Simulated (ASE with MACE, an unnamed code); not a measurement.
# Site preference of As in place of Si in Σ13 (320)[001] symmetric tilt boundary in Si with 25 % Ge, 7 of 14 solute atoms at the boundaries (56 atoms)

Aim: make As in place of Si at several sites of Σ13 (320)[001] symmetric tilt boundary in Si with 25 % Ge, 7 of 14 solute atoms at the boundaries (56 atoms), relax each, and compare their energies.

Method: Kohn-Sham DFT, PBE, PAW (set soft_2), plane waves, in the unnamed code.

## 1. Set-up

The cell holds 56 atoms: 42 Si and 14 Ge. Cell: a = 5.541 Å, b = 10.367 Å, c = 21.872 Å, α = 90.0°, β = 90.0°, γ = 74.5°. It derives from Si and Ge. Two grains of Si, mirror images, two boundaries a cell, the joint chosen and relaxed with the MACE-MP-0b2 potential; the cell scaled by Vegard's rule for 14 Ge among 56 atoms, 7 of them put at random on the 28 sites nearest the other grain and the rest on the 28 sites farthest from it; atoms relaxed with that potential at fixed cell. Lattice constants are starting values near those of PBE. Regions: lower grain, 28 atoms (22 Si and 6 Ge); upper grain, 28 atoms (8 Ge and 20 Si).

What the set-up can't give: The cell is under 6 Å thick along one periodic direction, so every atom has periodic images of itself close by, which move with it and show among its neighbours and in g(r).

## 2. Single point at the start

A single point comes first, to see the forces before anything moves.

File input.yaml:

```yaml
crystal:
  lattice:
    - [5.54146, 0.0, 0.0]
    - [2.77073, 9.99002, 0.0]
    - [0.0, 0.0, 21.87224]
  atoms:
    - { symbol: Si, position: [0.29772, 0.19273, 0.98247] }
    - { symbol: Si, position: [0.64488, 0.00918, 0.00319] }
    - { symbol: Si, position: [0.54938, 0.81962, 0.03906] }
    - { symbol: Si, position: [0.95051, 0.66999, 0.05368] }
    - { symbol: Si, position: [0.80347, 0.47689, 0.06195] }
    - { symbol: Ge, position: [0.10611, 0.26508, 0.0797] }
    - { symbol: Ge, position: [0.93036, 0.06336, 0.09184] }
    - { symbol: Si, position: [0.29936, 0.88506, 0.12571] }
    - { symbol: Si, position: [0.1634, 0.69446, 0.14265] }
    - { symbol: Si, position: [0.51263, 0.50169, 0.14786] }
    - { symbol: Si, position: [0.35013, 0.3105, 0.16627] }
    - { symbol: Ge, position: [0.68773, 0.11529, 0.18909] }
    - { symbol: Si, position: [0.52306, 0.92615, 0.21138] }
    - { symbol: Ge, position: [0.8787, 0.73351, 0.22785] }
    - { symbol: Si, position: [0.73613, 0.53311, 0.23779] }
    - { symbol: Si, position: [0.08507, 0.34345, 0.2541] }
    - { symbol: Si, position: [0.93265, 0.1557, 0.27791] }
    - { symbol: Si, position: [0.2659, 0.96375, 0.3006] }
    - { symbol: Si, position: [0.11088, 0.76915, 0.31814] }
    - { symbol: Si, position: [0.45476, 0.57483, 0.32014] }
    - { symbol: Si, position: [0.32194, 0.38224, 0.33925] }
    - { symbol: Si, position: [0.67369, 0.19989, 0.36481] }
    - { symbol: Si, position: [0.51765, 0.00711, 0.385] }
    - { symbol: Si, position: [0.81605, 0.79982, 0.40241] }
    - { symbol: Ge, position: [0.65469, 0.60455, 0.41432] }
    - { symbol: Si, position: [0.07587, 0.45089, 0.42658] }
    - { symbol: Ge, position: [0.95581, 0.2559, 0.45464] }
    - { symbol: Si, position: [0.3214, 0.07347, 0.47943] }
    - { symbol: Ge, position: [0.28882, 0.70138, 0.9817] }
    - { symbol: Ge, position: [0.66646, 0.51697, 0.95515] }
    - { symbol: Ge, position: [0.55502, 0.31565, 0.92632] }
    - { symbol: Si, position: [0.9757, 0.16205, 0.91421] }
    - { symbol: Si, position: [0.81016, 0.9743, 0.90377] }
    - { symbol: Ge, position: [0.10311, 0.76368, 0.88126] }
    - { symbol: Si, position: [0.92155, 0.57419, 0.86525] }
    - { symbol: Ge, position: [0.28415, 0.39259, 0.83648] }
    - { symbol: Si, position: [0.15203, 0.19331, 0.82105] }
    - { symbol: Ge, position: [0.51564, 0.99868, 0.81606] }
    - { symbol: Si, position: [0.3519, 0.80502, 0.79508] }
    - { symbol: Si, position: [0.68698, 0.61424, 0.77206] }
    - { symbol: Si, position: [0.52596, 0.42895, 0.74954] }
    - { symbol: Ge, position: [0.87631, 0.23363, 0.73402] }
    - { symbol: Si, position: [0.73846, 0.03209, 0.72367] }
    - { symbol: Si, position: [0.08621, 0.84254, 0.70752] }
    - { symbol: Si, position: [0.93119, 0.65355, 0.68559] }
    - { symbol: Si, position: [0.26374, 0.46336, 0.663] }
    - { symbol: Si, position: [0.10834, 0.26892, 0.64388] }
    - { symbol: Si, position: [0.45436, 0.07379, 0.64156] }
    - { symbol: Si, position: [0.32961, 0.87885, 0.62356] }
    - { symbol: Si, position: [0.68296, 0.69662, 0.5947] }
    - { symbol: Si, position: [0.51222, 0.50447, 0.57797] }
    - { symbol: Si, position: [0.80853, 0.29646, 0.561] }
    - { symbol: Si, position: [0.64934, 0.10445, 0.55042] }
    - { symbol: Ge, position: [0.06484, 0.94908, 0.53586] }
    - { symbol: Si, position: [0.95758, 0.75077, 0.50724] }
    - { symbol: Si, position: [0.30964, 0.57146, 0.48475] }
kpoints:
  mp_grid: { grid: [2, 1, 1] }
hamiltonian:
  xc: pbe
scf:
  occupations: { method: fermi_dirac, width: 0.025 }
output:
  forces: true
```

Started as:

```
dft run input.yaml --threads 6 --pin off --max-ram 102400MiB --backend cuda --events-out ev --progress --plain --runs-dir out
```

Numbers of over 12 decimals in the logs are rounded to 6 here.

The log of the run:

```text
Engine: dft, x86_64-unknown-linux-gnu
Pseudopotentials: kind: paw
Pseudopotential: Si, paw, valence charge 4, recommended cutoff 420 eV (normal), Si.paw
Pseudopotential: Ge, paw, valence charge 14, recommended cutoff 420 eV (normal), Ge.paw
Functional definition: PBE
  parameter kappa = 0.804
  parameter beta = 0.066725
  exchange = pbe_x(kappa = kappa, mu = beta*pi^2/3)
  correlation = pbe_c(beta = beta)
device memory: the entry about to start is reckoned to put 6.5 GiB on a device that reports 74.3 GiB free
GPU FFT provider: cuFFT
GPU libraries: cuBLAS 13.8.2, cuFFT 12.4.0, cuSOLVER 12.3.4
Crystal: 56 atoms, lattice volume = 1210.832 Å³
Basis set: ecut = 420 eV, 23705 PW (Γ), exchange–correlation on 80×144×300 points (8 copies of the dense FFT grid, shifted against one another)
Bands: 238, of which v1, the nominal top of the filled ones, is band 182 counted from 1 (181 counted from 0)
Symmetry: 1 space group operations
Space group: P1 (ITA 1), of the structure as read, at distance tolerance 1.1e-4 Å
k-points: 2
Non-local potential: Si, projectors of the file, l = 0: 2, l = 1: 2, l = 2: 2
Non-local potential: Ge, projectors of the file, l = 0: 2, l = 1: 2, l = 2: 3, l = 3: 1
PAW form: soft (Blöchl's): semilocal exchange-correlation on the pseudo side does not see the compensation charge
PAW one-centre angular grid: Si, 110 points (default); XC on 64 Gauss nodes
PAW one-centre angular grid: Ge, 590 points (default); XC on 64 Gauss nodes
Initial density: superposition of atomic densities (neutral atoms: chi_scale 0, normalization atom), corrected by the library's trained network
Initial wavefunctions: pseudopotential atomic-orbital guess
GPU buffer pool allocated for 432000 grid points (all kernels)
GPU transforms: local potential and band sums: pruned to the plane-wave sphere, on 40×72×150
Functional: x = pbe(κ = 0.804, μ = 0.219515), c = pbe(β = 0.066725)
SCF iter   1: F=—  HF=-86827.540398 eV  |F-HF|=—  |Δ(HF+E_count)|=         —  Δρ=2.29e-3  dr2=1.60e-1  ethr=1.77e-3  ⟨swp⟩=6.0  Hψ=1958  notcnv=0  defer=39
preconditioner: auto → Resta (q_TF=auto, 2.233 Å⁻¹)  ε∞=5.3  [insulator: Δε(μ)=0.626 eV  Ē_g=7.714 eV  σ=0.025 eV  W_gap=1.00  n_scr=212 (ndim 8)  ℏωp=16.0 eV  f_vac=0.004  D(μ)=0.00/eV (n_scr^D=0)  ε∞_Penn≈5.3]
SCF iter   2: F=—  HF=-86827.519317 eV  |F-HF|=—  |Δ(HF+E_count)|=   2.11e-2  Δρ=1.29e-3  dr2=4.12e-2  ethr=4.40e-5  ⟨swp⟩=2.5  Hψ=912  notcnv=0  defer=82
SCF iter   3: F=—  HF=-86827.516918 eV  |F-HF|=—  |Δ(HF+E_count)|=   2.40e-3  Δρ=5.62e-4  dr2=3.00e-3  ethr=1.13e-5  ⟨swp⟩=2.0  Hψ=768  notcnv=0  defer=28
automatic band count: iteration 3 solves 211 bands in place of 238: the levels show a gap, and the empty bands left out lie too high to hold charge; the band table lists the bands solved (type scf.n_extra_bands for more)
SCF iter   4: F=—  HF=-86827.513972 eV  |F-HF|=—  |Δ(HF+E_count)|=   2.95e-3  Δρ=1.88e-4  dr2=5.77e-4  ethr=8.23e-7  ⟨swp⟩=2.0  Hψ=748  notcnv=0  defer=28
SCF iter   5: F=—  HF=-86827.514482 eV  |F-HF|=—  |Δ(HF+E_count)|=   5.10e-4  Δρ=6.25e-5  dr2=5.11e-5  ethr=1.58e-7  ⟨swp⟩=2.0  Hψ=748  notcnv=0  defer=28
SCF iter   6: F=—  HF=-86827.514612 eV  |F-HF|=—  |Δ(HF+E_count)|=   1.30e-4  Δρ=1.50e-5  dr2=2.96e-6  ethr=1.40e-8  ⟨swp⟩=2.0  Hψ=748  notcnv=0  defer=28
SCF iter   7: F=—  HF=-86827.514615 eV  |F-HF|=—  |Δ(HF+E_count)|=   3.33e-6  Δρ=7.80e-6  dr2=6.27e-7  ethr=8.13e-10  ⟨swp⟩=2.0  Hψ=748  notcnv=0  defer=28
SCF iter   8: F=-86827.514614 eV  HF=-86827.514614 eV  |F-HF|=5.42e-8  |Δ(HF+E_count)|=   5.23e-7  Δρ=1.74e-6  dr2=4.98e-8  ethr=2.75e-11  ⟨swp⟩=3.0  Hψ=1590  notcnv=0
SCF 1 converged in 8 iterations: F = -86827.514614 eV  dr2 = 4.98e-8
  greatest PAW one-centre occupation: 0.998 electrons in one spin orbital (limit 2), on the Ge atom at site 29 (counted from 0), in its partial waves of l = 2
SCF converged after 8 iterations
Free energy (F): -86827.514614 eV
Harris-Foulkes:  -86827.514614 eV  (|F-HF|=5.42e-8)
Internal energy: -86827.514610 eV  (E = F + TS)
E sigma→0 (E₀):  -86827.514612 eV
Entropy (-TS):   -0.000004 eV (-0.000 meV/atom)
Fermi energy:    6.541724 eV
--- Per-component energies (eV) ---
  E_band       = -2212.138037
  E_kinetic    = 3219.337701
  E_local      = -48585.856082  (includes V_loc(G=0)·N_el)
  E_nonlocal   = 6940.341278
  E_hartree    = 21772.938474
  E_xc         = -3358.746451
  E_vxc        = -2845.349910  (∫ρ·V_xc dr)
  E_paw        = -49813.255111  (= ΣΔE_a)
  E_vpaw       = -4486.487489  (= ΣTr[D̂ρ^β])
  E_aug_tail   = 0.004334  (compensation charges beyond the density's cutoff)
  E_ewald      = -17002.278752
  E_smearing   = -0.000004  (= −TS)
  E_closure    = 0.000000  (closes the sum)
  Σ components = -86827.514614   (vs F -86827.514614, Δ=0.00e0)
--- Forces (eV/Å), atoms counted from 1 ---
  atom   1  Si     0.39135373     0.22808576     0.22647809
  atom   2  Si    -0.07624854    -0.06976718     0.13125192
  atom   3  Si    -0.14371859     0.24184947    -0.01792860
  atom   4  Si     0.40811153    -0.15314418     0.21702410
  atom   5  Si     0.20224089    -0.07636302    -0.22399041
  atom   6  Ge    -0.16418392     0.14475733    -0.22704880
  atom   7  Ge     0.01890158     0.01970619    -0.18147321
  atom   8  Si    -0.13341819    -0.13990615    -0.11340662
  atom   9  Si     0.09765087     0.24880881     0.12568953
  atom  10  Si    -0.18157496     0.00558388    -0.15727776
  atom  11  Si     0.10154423    -0.02480391    -0.03091262
  atom  12  Ge    -0.11799246    -0.19688226     0.25730864
  atom  13  Si     0.03634394     0.23881932     0.08298543
  atom  14  Ge    -0.06989570    -0.14851462    -0.03660638
[...]
atom  55  Si     0.04112866     0.34006242    -0.38459014
  atom  56  Si     0.07847775    -0.11914276     0.02236390
  max |Σ_I F_I| component: 1.54e-5 eV/Å
```

The job ended after 3.2 s (1 × NVIDIA H100 80GB HBM3 with 6 threads of AMD EPYC 7R13 (Zen 3), shared host; peak memory 1.2 GiB).

That memory is the host's; the program planned 6.5 GiB on the GPU.

The r.m.s. force at the start is 0.19 eV/Å.

## 3. Relaxation

The atoms are relaxed in the fixed cell, aiming at the force tolerance of the input.

File input.yaml:

```yaml
crystal:
  lattice:
    - [5.54146, 0.0, 0.0]
    - [2.77073, 9.99002, 0.0]
    - [0.0, 0.0, 21.87224]
  atoms:
    [... the 56 atom lines of step 2 ...]
kpoints:
  mp_grid: { grid: [2, 1, 1] }
hamiltonian:
  xc: pbe
scf:
  occupations: { method: fermi_dirac, width: 0.025 }
output:
  forces: true
relax:
  f_tol: 0.05
  max_steps: 150
```

The log of the run:

```text
[...]
GPU FFT provider: cuFFT
GPU libraries: cuBLAS 13.8.2, cuFFT 12.4.0, cuSOLVER 12.3.4
Crystal: 56 atoms, lattice volume = 1210.832 Å³
Basis set: ecut = 420 eV, 23705 PW (Γ), exchange–correlation on 80×144×300 points (8 copies of the dense FFT grid, shifted against one another)
Bands: 238, of which v1, the nominal top of the filled ones, is band 182 counted from 1 (181 counted from 0)
Symmetry: 1 space group operations
[...]
k-points: 2
[...]
GPU buffer pool allocated for 432000 grid points (all kernels)
[...]
SCF iter   1: F=—  HF=-86827.540397 eV  |F-HF|=—  |Δ(HF+E_count)|=         —  Δρ=2.29e-3  dr2=1.60e-1  ethr=1.77e-3  ⟨swp⟩=6.0  Hψ=1958  notcnv=0  defer=39
[...]
SCF iter   6: F=-86827.514613 eV  HF=-86827.514611 eV  |F-HF|=1.47e-6  |Δ(HF+E_count)|=   9.58e-6  Δρ=1.46e-5  dr2=2.78e-6  ethr=1.39e-8  ⟨swp⟩=4.0  Hψ=1217  notcnv=0
SCF 1 converged in 6 iterations: F = -86827.514613 eV  dr2 = 2.78e-6
[...]
relax step   1: F+E_penalty+E_count = -86827.51461278 eV  Δ(F+E_penalty+E_count) = +0.000e0 eV  max|allowed force component| = 6.272e-1 eV/Å  Δτ_max = 0.0000 Å  (6 SCF iters, dr2 threshold 6.25e-5 eV, accepted)
[...]
relax step   2: F+E_penalty+E_count = -86827.84006599 eV  Δ(F+E_penalty+E_count) = -3.255e-1 eV  max|allowed force component| = 1.568e-1 eV/Å  Δτ_max = 0.1308 Å  (6 SCF iters, dr2 threshold 2.46e-5 eV, accepted)
[...]
relax step   3: F+E_penalty+E_count = -86827.86047130 eV  Δ(F+E_penalty+E_count) = -2.041e-2 eV  max|allowed force component| = 2.412e-2 eV/Å  Δτ_max = 0.0323 Å  (7 SCF iters, accepted)
SCF converged after 7 iterations
Free energy (F): -86827.860471 eV
[...]
Internal energy: -86827.860470 eV  (E = F + TS)
E sigma→0 (E₀):  -86827.860471 eV
Entropy (-TS):   -0.000002 eV (-0.000 meV/atom)
Fermi energy:    6.560941 eV
[...]
--- Forces (eV/Å), atoms counted from 1 ---
  atom   1  Si     0.01210014    -0.01117446    -0.00540401
  atom   2  Si    -0.00433074     0.02276275    -0.00255154
  atom   3  Si    -0.00021929    -0.00077617     0.00971942
  atom   4  Si     0.01481690    -0.00878344    -0.01674342
  atom   5  Si    -0.00674599     0.01981293    -0.00559975
  atom   6  Ge     0.00281021    -0.00862134    -0.00640640
  atom   7  Ge     0.01008905    -0.01160741     0.01704043
  atom   8  Si    -0.00170895     0.00490275    -0.01051453
  atom   9  Si     0.00348368    -0.01595499     0.02301879
  atom  10  Si     0.00161105     0.01358651     0.00075374
  atom  11  Si     0.00010983     0.01229551     0.01116065
  atom  12  Ge    -0.00890486     0.00022798    -0.00334119
  atom  13  Si    -0.00579510    -0.00883083     0.00234331
  atom  14  Ge    -0.00342209     0.00566006    -0.00843621
[...]
atom  55  Si     0.01296104    -0.00668764     0.02412269
  atom  56  Si     0.00207804    -0.00021025     0.00649783
  max |Σ_I F_I| component: 8.02e-6 eV/Å
--- Relaxed structure (3 steps of the walk, 3 accepted, 0 SCFs on fresh bases) ---
  F+E_penalty+E_count = -86827.86047130 eV   max|allowed force component| = 2.412e-2 eV/Å
  atoms:
    - { symbol: Si, position: [0.300010, 0.198393, 0.981738] }
    - { symbol: Si, position: [0.644014, 0.013565, 0.00326482] }
    - { symbol: Si, position: [0.554292, 0.824616, 0.040575] }
    - { symbol: Si, position: [0.962714, 0.674398, 0.056506] }
[...]
- { symbol: Si, position: [0.310873, 0.566232, 0.483151] }
```

The job ended after 5.1 s (1 × NVIDIA H100 80GB HBM3 with 6 threads; peak memory 1.2 GiB; 6.6 s of CPU time).

That memory is the host's; the program planned 6.5 GiB on the GPU.

The relaxation converged after 3 steps, 0.346 eV below its start, with a largest force component of 0.024 eV/Å.

[end of part 1 of 3]

[Logs are printed without paths, hosts, clocks, repeated set-up lines and the standing remarks that a program may print on its own settings, such as how far it seeks lower states.]

[Hosts, paths, dates, database ids (printed as entryN), source tags and the programs' standing remarks are cut or masked in the printed files.]
